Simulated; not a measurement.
# Simulated STM of Pt(211), part 3 of 4

Wanted: filled- and empty-state images of Pt(211).

Plane-wave DFT, r2SCAN, built-in PAW (the session's first sound run).

So far, work function, upper face (eV): step 2 (relaxing the slab) 5.60.

**3. Images and spectra (continued)**

Level of this step: plane-wave DFT, r2SCAN, built-in PAW; Tersoff-Hamann images.

Band density in the cb plane at fractional x = 0.000, with atoms of Pt within 0.2 Å of it.

Values in Å⁻³, 10 rows by 16 columns, each cell a mean:
```
0.00 0.02 0.02 0.02 0.34 0.26 0.01 0.01 0.01 0.32 0.31 0.03 0.00 0.00 0.00 0.00
0.00 0.01 0.03 0.05 0.05 0.04 0.00 0.03 0.05 0.05 0.04 0.01 0.00 0.00 0.00 0.00
0.00 0.02 0.25 0.48 0.06 0.01 0.01 0.22 0.34 0.03 0.01 0.01 0.00 0.00 0.00 0.00
0.00 0.02 0.40 0.59 0.08 0.01 0.01 0.27 0.43 0.04 0.02 0.02 0.01 0.00 0.00 0.00
0.00 0.01 0.11 0.16 0.02 0.01 0.01 0.07 0.13 0.01 0.01 0.04 0.02 0.00 0.00 0.00
0.00 0.00 0.01 0.01 0.01 0.05 0.25 0.06 0.01 0.01 0.24 0.34 0.07 0.00 0.00 0.00
0.00 0.00 0.01 0.01 0.01 0.13 0.47 0.15 0.01 0.01 0.39 0.53 0.11 0.00 0.00 0.00
0.00 0.01 0.01 0.01 0.01 0.06 0.31 0.08 0.01 0.01 0.09 0.19 0.05 0.00 0.00 0.00
0.00 0.02 0.02 0.01 0.11 0.09 0.03 0.01 0.01 0.11 0.12 0.03 0.01 0.00 0.00 0.00
0.01 0.03 0.03 0.03 0.41 0.31 0.01 0.01 0.02 0.43 0.39 0.04 0.00 0.00 0.00 0.00
```
Columns run along c (16.0 Å, from fractional 0.24 to 0.86 of the cell), rows up along b (6.8 Å). Atoms in or near the plane, at fractional coordinates: Pt at (0.36, 0.67), Pt at (0.42, 0.00), Pt at (0.49, 0.33), Pt at (0.55, 0.67), Pt at (0.62, 0.00), Pt at (0.67, 0.36).

Band density in the cb plane at fractional x = 0.000, with atoms of Pt within 0.2 Å of it.

Values in Å⁻³, 10 rows by 16 columns, each cell a mean:
```
0.0 0.0 0.0 0.0 0.5 0.5 0.0 0.0 0.0 0.5 0.6 0.1 0.0 0.0 0.0 0.0
0.0 0.0 0.1 0.1 0.1 0.1 0.0 0.1 0.1 0.1 0.1 0.0 0.0 0.0 0.0 0.0
0.0 0.0 0.5 0.9 0.1 0.0 0.0 0.5 0.6 0.1 0.0 0.0 0.0 0.0 0.0 0.0
0.0 0.0 0.7 1.1 0.2 0.0 0.0 0.5 0.8 0.1 0.0 0.0 0.0 0.0 0.0 0.0
0.0 0.0 0.2 0.3 0.0 0.0 0.0 0.2 0.3 0.0 0.0 0.1 0.0 0.0 0.0 0.0
0.0 0.0 0.0 0.0 0.0 0.1 0.4 0.1 0.0 0.0 0.6 0.7 0.1 0.0 0.0 0.0
0.0 0.0 0.0 0.0 0.0 0.2 0.8 0.3 0.0 0.0 0.7 1.1 0.2 0.0 0.0 0.0
0.0 0.0 0.0 0.0 0.0 0.1 0.5 0.2 0.0 0.0 0.2 0.4 0.1 0.0 0.0 0.0
0.0 0.0 0.0 0.0 0.2 0.2 0.1 0.0 0.0 0.2 0.2 0.1 0.0 0.0 0.0 0.0
0.0 0.1 0.1 0.1 0.7 0.5 0.0 0.0 0.1 0.8 0.7 0.1 0.0 0.0 0.0 0.0
```
Columns run along c (16.0 Å, from fractional 0.24 to 0.86 of the cell), rows up along b (6.8 Å). Atoms in or near the plane, at fractional coordinates: Pt at (0.36, 0.67), Pt at (0.42, 0.00), Pt at (0.49, 0.33), Pt at (0.55, 0.67), Pt at (0.62, 0.00), Pt at (0.67, 0.36).

By hand: a state at energy E under a flat barrier decays with κ = 0.512 √(barrier in eV) Å⁻¹. For the window at +0.3 V the mean barrier is 5.60 − (+0.15) = 5.45 eV, so κ = 1.20 Å⁻¹ for states at the zone centre; the fit gives 1.29 Å⁻¹. It is larger, as for states with momentum along the surface, which decay faster.

Over the biases and setpoints the corrugation runs from 0.67 to 1.3 Å.

**4. Another functional: hamiltonian.xc = "pbe"**

This step: plane-wave DFT, PBE, built-in PAW; Tersoff-Hamann images, but for the change named below.

The geometry is kept and the functional is PBE; other changes against the main runs: but for the change named below files and cutoff 500 → 420.

The input, input.yaml:

```yaml
crystal:
  lattice:
    - [2.77185858, 0.0, 0.0]
    - [0.0, 6.78963917, 0.0]
    - [0.0, 0.0, 25.8018331424]
  atoms:
    - { symbol: Pt, position: [0.5, 0.0, 0.3294339574] }
    - { symbol: Pt, position: [0.0, 0.66666667, 0.3604459651] }
    - { symbol: Pt, position: [0.5, 0.33333333, 0.3914579729] }
    - { symbol: Pt, position: [0.0, 0.0, 0.4224699806] }
    - { symbol: Pt, position: [0.5, 0.661677883, 0.4552906552] }
    - { symbol: Pt, position: [0.0, 0.3267720967, 0.4862268179] }
    - { symbol: Pt, position: [0.5, -0.0079327923, 0.5173114882] }
    - { symbol: Pt, position: [0.0, 0.6671243555, 0.5494851163] }
    - { symbol: Pt, position: [0.5, 0.3247136063, 0.577306835] }
    - { symbol: Pt, position: [0.0, 0.0032579947, 0.618252861] }
    - { symbol: Pt, position: [0.5, 0.6820410067, 0.6441250815] }
    - { symbol: Pt, position: [0.0, 0.3556152942, 0.666590718] }
kpoints:
  mp_grid: { grid: [22, 10, 1] }
hamiltonian:
  xc: pbe
scf:
  occupations: { method: fermi_dirac, width: 0.05 }
  convergence: { dr2_threshold: 1.0e-09 }
  n_extra_bands: 25
efield:
  axis: 3
  dipole_correction: true
  ramp_position: 0.97
  ramp_width: 0.06
output:
  band_densities: [{ e_range: [-1.0, 0] }, { e_range: [0, 1.0] }]
  write_potential: true
  write_density: true
  volumetric_format: npy
```

Launch:

```bash
$ dft run input.yaml --threads 4 --pin off --max-ram 12288MiB --backend cpu --events-out ev --progress --plain --runs-dir out
```

Numbers of over 12 decimals in the logs are rounded to 6 here.

What it wrote:

```text
[...]
Crystal: 12 atoms, lattice volume = 485.588 Å³
Basis set: ecut = 420 eV, 9545 PW (Γ)
Bands: 133, of which v1, the nominal top of the filled ones, is band 108 counted from 1 (107 counted from 0)
Symmetry: 2 space group operations
[...]
k-points: 72 of 220 (time reversal used)
[...]
SCF iter   1: F=—  HF=-150272.235426 eV  |F-HF|=—  |Δ(HF+E_count)|=         —  Δρ=7.84e-3  dr2=2.14e0  ethr=1.77e-3  p=-0.013 e·Å  D=-4.80e-3 V/Å  ΔV_dip=0.12 eV  dr2_dipole=1.02e-1  V_vac-E_F(+/−)=5.20/5.08 eV  ⟨swp⟩=8.0  Hψ=41125  notcnv=0  defer=578
[...]
SCF iter  14: F=-150272.188940 eV  HF=-150272.188940 eV  |F-HF|=5.53e-10  |Δ(HF+E_count)|=  4.07e-10  Δρ=1.39e-7  dr2=2.37e-10  ethr=1.00e-12  p=-0.006 e·Å  D=-2.13e-3 V/Å  ΔV_dip=0.05 eV  dr2_dipole=2.05e-11  V_vac-E_F(+/−)=5.55/5.49 eV  ⟨swp⟩=14.5  Hψ=30474  notcnv=0
SCF 1 converged in 14 iterations: F = -150272.188940 eV  dr2 = 2.37e-10
[...]
SCF converged after 14 iterations
Free energy (F): -150272.188940 eV
[...]
Internal energy: -150272.003333 eV  (E = F + TS)
E sigma→0 (E₀):  -150272.096137 eV
Entropy (-TS):   -0.185607 eV (-15.467 meV/atom)
Fermi energy:    5.204057 eV
Dipole field:    D = -0.002132 V/Å  (p = -0.005721 e·Å, saw-weighted, corrected)
Work function:   Φ+ = 5.5484 eV   Φ− = 5.4934 eV
[...]
--- Band table (eV; the first three rows and the last of 72) ---
  k-point 0: bands = [... 104 lower, 4.7652, 4.9046, 5.0455, 5.1293, 5.1634, 5.2630, 5.3134, 5.3835, ... 21 higher]
  k-point 1: bands = [... 104 lower, 4.7852, 4.8920, 5.0024, 5.0944, 5.1141, 5.1691, 5.2501, 5.3019, ... 21 higher]
  k-point 2: bands = [... 104 lower, 4.7308, 4.7806, 4.8720, 4.9680, 5.0659, 5.1856, 5.2711, 5.2725, ... 21 higher]
  k-point 71: bands = [... 104 lower, 5.4571, 5.4752, 5.6225, 5.7038, 6.1814, 6.1970, 7.1892, 7.2244, ... 21 higher]
--- Band densities, each state counted as filled ---
  window                                       electrons  max residual (eV)  cut levels
  e_range: [-1, 0]                             20.081818             4.6e-6           0
  e_range: [0, 1]                               9.854545             4.9e-4           0
```

Wall time 1.9 min (4 threads of AMD EPYC 9R14 (Zen 4), shared host); peak memory 4.8 GiB; 7.7 min of CPU time.

Numbers from this step:

* energy at zero smearing: -150272.0961 eV
* work function, upper face: 5.548 eV
* work function, lower face: 5.493 eV
* dipole along the normal: -0.005721 e·Å
* decay constant at -1 V: 1.330 Å⁻¹
* decay constant at +1 V: 1.217 Å⁻¹
* step between the vacuum levels: 0.05500 eV

Tip height over the top atom over a1 and a2. Constant current at the density 5.846e-04 e/Å^3, sample bias -1 V.

Values in Å, 12 rows by 16 columns, each cell a mean:
```
1.66 1.66 1.67 1.67 1.68 1.68 1.68 1.69 1.69 1.68 1.68 1.68 1.67 1.67 1.67 1.66
1.80 1.82 1.84 1.87 1.91 1.94 1.97 1.98 1.99 1.98 1.96 1.94 1.90 1.87 1.84 1.81
2.03 2.04 2.06 2.10 2.13 2.16 2.18 2.20 2.20 2.19 2.18 2.16 2.12 2.09 2.06 2.04
2.20 2.21 2.22 2.24 2.27 2.28 2.30 2.31 2.31 2.31 2.30 2.28 2.26 2.24 2.22 2.21
2.41 2.41 2.41 2.40 2.40 2.40 2.40 2.40 2.40 2.40 2.40 2.40 2.40 2.40 2.41 2.41
2.64 2.63 2.63 2.61 2.59 2.58 2.56 2.55 2.55 2.55 2.56 2.58 2.60 2.61 2.63 2.64
2.80 2.80 2.79 2.77 2.75 2.73 2.71 2.70 2.69 2.70 2.71 2.73 2.76 2.77 2.79 2.80
2.86 2.86 2.85 2.83 2.81 2.79 2.77 2.76 2.75 2.76 2.77 2.79 2.82 2.83 2.85 2.86
2.81 2.81 2.80 2.78 2.76 2.73 2.72 2.70 2.70 2.70 2.72 2.74 2.76 2.78 2.80 2.81
2.64 2.64 2.62 2.60 2.58 2.55 2.53 2.51 2.51 2.52 2.53 2.56 2.59 2.61 2.63 2.64
2.32 2.32 2.30 2.28 2.24 2.21 2.18 2.16 2.15 2.16 2.19 2.22 2.25 2.28 2.30 2.32
1.89 1.88 1.87 1.84 1.80 1.77 1.74 1.71 1.70 1.71 1.74 1.78 1.82 1.85 1.87 1.88
```
Columns: a1 from 0 to 0.95; rows upwards: a2 from 0 to 0.958.

Tip height over the top atom over a1 and a2. Constant current at the density 4.895e-04 e/Å^3, sample bias +1 V.

Ten even steps from '_' (1.78 Å) to '@' (2.89 Å):
```
________________________________________
________________________________________
__________......................________
............::::::::::::::::::..........
....::::::::::::----------::::::::::::..
::::::::--------------------------::::::
------------==================----------
========================================
++++++++++++++++++++++++++++++++++++++++
****************++++++++++**************
##############**************############
%%%%%%%%%%%%##################%%%%%%%%%%
@@@@@@@@@@%%%%%%%%%%%%%%%%%%%%%%@@@@@@@@
@@@@@@@@@@@@@@%%%%%%%%%%%%%%@@@@@@@@@@@@
@@@@@@@@@@@@@@@@%%%%%%%%%%@@@@@@@@@@@@@@
@@@@@@@@@@@@@@@@%%%%%%%%%%@@@@@@@@@@@@@@
@@@@@@@@@@@@%%%%%%%%%%%%%%%%%%@@@@@@@@@@
%%%%%%%%%%%%%%%%##########%%%%%%%%%%%%%%
##################******################
****************++++++++++**************
++++++++++======================++++++++
----------------::::::::::--------------
::::::..............................::::
________________________________________
```
Columns: a1 from 0 to 0.95; rows upwards: a2 from 0 to 0.958.

The work function comes to 5.55 eV, -0.05 eV from the first level.

**5. Another functional: hamiltonian.xc = "lda"**

This step: plane-wave DFT, LDA, built-in PAW; Tersoff-Hamann images, but for the change named below.

The geometry is kept and the functional is LDA; other changes against the main runs: but for the change named below files and cutoff 500 → 420.

input.yaml: that of step 4 with these lines changed.

```diff
@@ -21,3 +21,3 @@
 hamiltonian:
-  xc: pbe
+  xc: lda
 scf:
```

What it wrote:

```text
[...]
Crystal: 12 atoms, lattice volume = 485.588 Å³
Basis set: ecut = 420 eV, 9545 PW (Γ)
Bands: 133, of which v1, the nominal top of the filled ones, is band 108 counted from 1 (107 counted from 0)
Symmetry: 2 space group operations
[...]
k-points: 72 of 220 (time reversal used)
[...]
SCF iter   1: F=—  HF=-146934.226986 eV  |F-HF|=—  |Δ(HF+E_count)|=         —  Δρ=8.54e-3  dr2=2.04e0  ethr=1.77e-3  p=-0.013 e·Å  D=-4.80e-3 V/Å  ΔV_dip=0.12 eV  dr2_dipole=8.26e-2  V_vac-E_F(+/−)=5.52/5.39 eV  ⟨swp⟩=8.0  Hψ=41413  notcnv=0  defer=525
[...]
SCF iter  14: F=-146934.158234 eV  HF=-146934.158234 eV  |F-HF|=2.91e-11  |Δ(HF+E_count)|=  8.44e-10  Δρ=1.69e-7  dr2=4.14e-10  ethr=1.00e-12  p=-0.006 e·Å  D=-2.29e-3 V/Å  ΔV_dip=0.06 eV  dr2_dipole=2.22e-11  V_vac-E_F(+/−)=5.93/5.87 eV  ⟨swp⟩=14.9  Hψ=31753  notcnv=0
SCF 1 converged in 14 iterations: F = -146934.158234 eV  dr2 = 4.14e-10
[...]
SCF converged after 14 iterations
Free energy (F): -146934.158234 eV
[...]
Internal energy: -146933.969886 eV  (E = F + TS)
E sigma→0 (E₀):  -146934.064060 eV
Entropy (-TS):   -0.188348 eV (-15.696 meV/atom)
Fermi energy:    4.828328 eV
Dipole field:    D = -0.002293 V/Å  (p = -0.006154 e·Å, saw-weighted, corrected)
Work function:   Φ+ = 5.9318 eV   Φ− = 5.8726 eV
[...]
--- Band table (eV; the first three rows and the last of 72) ---
  k-point 0: bands = [... 104 lower, 4.4015, 4.5366, 4.6575, 4.7699, 4.7957, 4.8841, 4.9448, 5.0144, ... 21 higher]
  k-point 1: bands = [... 104 lower, 4.4223, 4.5238, 4.6146, 4.7059, 4.7537, 4.8024, 4.8722, 4.9322, ... 21 higher]
  k-point 2: bands = [... 104 lower, 4.3449, 4.4177, 4.5049, 4.5844, 4.7056, 4.8189, 4.8848, 4.8998, ... 21 higher]
  k-point 71: bands = [... 104 lower, 5.0782, 5.0994, 5.2417, 5.3208, 5.7918, 5.8081, 6.7937, 6.8282, ... 21 higher]
--- Band densities, each state counted as filled ---
  window                                       electrons  max residual (eV)  cut levels
  e_range: [-1, 0]                             20.263636             4.9e-6           0
  e_range: [0, 1]                               9.909091             4.0e-4           0
```

The job ended after 2 min (4 threads; peak memory 4.8 GiB).

Numbers from this step:

* energy at zero smearing: -146934.0641 eV
* work function, upper face: 5.932 eV
* work function, lower face: 5.873 eV
* dipole along the normal: -0.006154 e·Å
* decay constant at -1 V: 1.379 Å⁻¹
* decay constant at +1 V: 1.269 Å⁻¹
* step between the vacuum levels: 0.05917 eV

Tip height over the top atom over a1 and a2. Constant current at the density 5.670e-04 e/Å^3, sample bias -1 V.

Ten even steps from '0' (1.64 Å) to '9' (2.85 Å):
```
00000000000000000000
00000000011100000000
00111112222222111110
11222223333333222221
22333334444444333332
33334444444444444333
44444455555555544444
45555555555555555555
55555555566655555555
66666666666666666666
77777777777777777777
88888887777777888888
99998888888888888999
99999999888889999999
99999999999999999999
99999999999999999999
99999999988899999999
99999888888888889999
88888887777777888888
77777776666666777777
66666555555555556666
44444443333333444444
33222221111111222223
11110000000000000111
```
Columns: a1 from 0 to 0.95; rows upwards: a2 from 0 to 0.958.

Tip height over the top atom over a1 and a2. Constant current at the density 4.690e-04 e/Å^3, sample bias +1 V.

Values in Å, 12 rows by 16 columns, each cell a mean:
```
1.80 1.80 1.80 1.81 1.81 1.82 1.82 1.82 1.82 1.82 1.82 1.82 1.81 1.81 1.80 1.80
1.88 1.88 1.90 1.92 1.95 1.97 1.98 1.99 1.99 1.99 1.98 1.96 1.94 1.92 1.90 1.88
2.04 2.04 2.06 2.08 2.11 2.13 2.15 2.16 2.16 2.16 2.15 2.13 2.10 2.08 2.06 2.04
2.20 2.21 2.22 2.23 2.24 2.26 2.27 2.27 2.27 2.27 2.26 2.25 2.24 2.23 2.21 2.21
2.44 2.44 2.43 2.42 2.41 2.41 2.40 2.39 2.39 2.39 2.40 2.41 2.42 2.43 2.43 2.44
2.68 2.68 2.67 2.65 2.63 2.61 2.59 2.57 2.57 2.57 2.59 2.61 2.63 2.65 2.67 2.68
2.84 2.83 2.82 2.80 2.78 2.75 2.73 2.71 2.71 2.72 2.73 2.76 2.79 2.81 2.82 2.83
2.87 2.87 2.86 2.84 2.82 2.79 2.77 2.76 2.75 2.76 2.78 2.80 2.82 2.84 2.86 2.87
2.79 2.79 2.78 2.76 2.74 2.72 2.70 2.68 2.68 2.69 2.70 2.72 2.75 2.76 2.78 2.79
2.59 2.59 2.58 2.56 2.54 2.52 2.50 2.49 2.49 2.49 2.51 2.52 2.55 2.56 2.58 2.59
2.28 2.28 2.27 2.26 2.23 2.22 2.20 2.19 2.18 2.19 2.20 2.22 2.24 2.26 2.27 2.28
1.95 1.95 1.94 1.93 1.92 1.90 1.89 1.88 1.88 1.88 1.89 1.90 1.92 1.93 1.94 1.95
```
Columns: a1 from 0 to 0.95; rows upwards: a2 from 0 to 0.958.

The work function comes to 5.93 eV, +0.33 eV from the first level.

**6. Varying the input**

This step: plane-wave DFT, r2SCAN, built-in PAW; Tersoff-Hamann images.

A run with a changed input: it repeats the earlier run that gave the images with kpoints.mp_grid.grid from [22, 10, 1] to [6, 3, 1]; its output block differs too.

input.yaml: that of step 5 with these lines changed.

```diff
@@ -19,5 +19,5 @@
 kpoints:
-  mp_grid: { grid: [22, 10, 1] }
+  mp_grid: { grid: [6, 3, 1] }
 hamiltonian:
-  xc: lda
+  xc: r2scan
 scf:
```

What it wrote:

```text
[...]
Crystal: 12 atoms, lattice volume = 485.588 Å³
Basis set: ecut = 500 eV, 12237 PW (Γ), exchange–correlation on 96×200×768 points (64 copies of the dense FFT grid, shifted against one another)
Bands: 133, of which v1, the nominal top of the filled ones, is band 108 counted from 1 (107 counted from 0)
Symmetry: 2 space group operations
[...]
k-points: 8 of 18 (time reversal used)
[...]
SCF iter   1: F=—  HF=-150437.157268 eV  |F-HF|=—  |Δ(HF+E_count)|=         —  Δρ=1.18e-2  dr2=2.10e0  dr2_τ=1.71e-1  ethr=1.77e-3  p=-0.013 e·Å  D=-4.80e-3 V/Å  ΔV_dip=0.12 eV  dr2_dipole=1.23e-1  V_vac-E_F(+/−)=5.64/5.51 eV  ⟨swp⟩=7.9  Hψ=4448  notcnv=0  defer=71
[...]
SCF iter  20: F=-150437.194602 eV  HF=-150437.194602 eV  |F-HF|=2.91e-10  |Δ(HF+E_count)|=  2.04e-10  Δρ=9.17e-8  dr2=1.44e-10  dr2_τ=5.31e-12  ethr=1.00e-12  p=-0.007 e·Å  D=-2.45e-3 V/Å  ΔV_dip=0.06 eV  dr2_dipole=7.00e-13  V_vac-E_F(+/−)=5.68/5.62 eV  ⟨swp⟩=4.5  Hψ=2456  notcnv=0
SCF 1 converged in 20 iterations: F = -150437.194602 eV  dr2 = 1.44e-10
[...]
SCF converged after 20 iterations
[...]
Free energy (F): -150437.194602 eV
[...]
Internal energy: -150437.016553 eV  (E = F + TS)
E sigma→0 (E₀):  -150437.105577 eV
Entropy (-TS):   -0.178049 eV (-14.837 meV/atom)
Fermi energy:    5.010383 eV
Dipole field:    D = -0.002452 V/Å  (p = -0.006580 e·Å, saw-weighted, corrected)
Work function:   Φ+ = 5.6788 eV   Φ− = 5.6155 eV
[...]
--- Band table (eV; the first three rows and the last of 8) ---
  k-point 0: bands = [... 104 lower, 4.5394, 4.6908, 4.9009, 4.9110, 4.9556, 5.1016, 5.1069, 5.1900, ... 21 higher]
  k-point 1: bands = [... 104 lower, 4.4664, 4.4721, 4.5940, 4.7110, 4.7788, 5.0046, 5.0107, 5.0798, ... 21 higher]
  k-point 2: bands = [... 104 lower, 4.4141, 4.5526, 4.5810, 4.6815, 4.7072, 4.8339, 5.1384, 5.5489, ... 21 higher]
  k-point 7: bands = [... 104 lower, 5.2789, 5.3310, 5.5575, 5.5837, 6.6081, 6.6269, 7.2738, 7.3172, ... 21 higher]
--- Band densities, each state counted as filled ---
  window                                       electrons  max residual (eV)  cut levels
  e_range: [-1, 0]                             19.333333             1.7e-6           0
  e_range: [0, 1]                               9.222222             3.5e-4           0
```

It took 37 s on 4 threads; peak memory 2.6 GiB.

| quantity | this run | earlier run | difference |
| --- | --- | --- | --- |
| work function, upper face (eV) | 5.679 | 5.601 | 0.077 |
| work function, lower face (eV) | 5.616 | 5.539 | 0.077 |
| dipole along the normal (e·Å) | -0.006580 | -0.006521 | -5.8e-5 |
| decay constant at -1 V (Å⁻¹) | 1.342 | 1.359 | -0.016 |
| corrugation at -1 V, setpoint from 2.5 Å (Å) | 1.153 | 1.214 | -0.061 |
| decay constant at +1 V (Å⁻¹) | 1.274 | 1.246 | 0.029 |
| corrugation at +1 V, setpoint from 2.5 Å (Å) | 1.194 | 1.061 | 0.13 |

What moves beyond 0.01 in its unit (for the dipole 0.5 % and 5e-5 e·Å, for corrugations under 0.1 Å a tenth of their size): corrugation at +1 V, setpoint from 2.5 Å (+0.133 Å), work function, upper face (+0.0775 eV), work function, lower face (+0.0769 eV), corrugation at -1 V, setpoint from 2.5 Å (-0.0609 Å) and decay constant at +1 V (+0.0286 Å⁻¹), among others.

The change shows in the results, which are not taken further.

(Part 3 of 4 ends here.)

[Logs are printed without paths, hosts, clocks, repeated set-up lines and the standing remarks that a program may print on its own settings, such as how far it seeks lower states.]

[Hosts, paths, dates, database ids (printed as entryN), source tags and the programs' standing remarks are cut or masked in the printed files.]
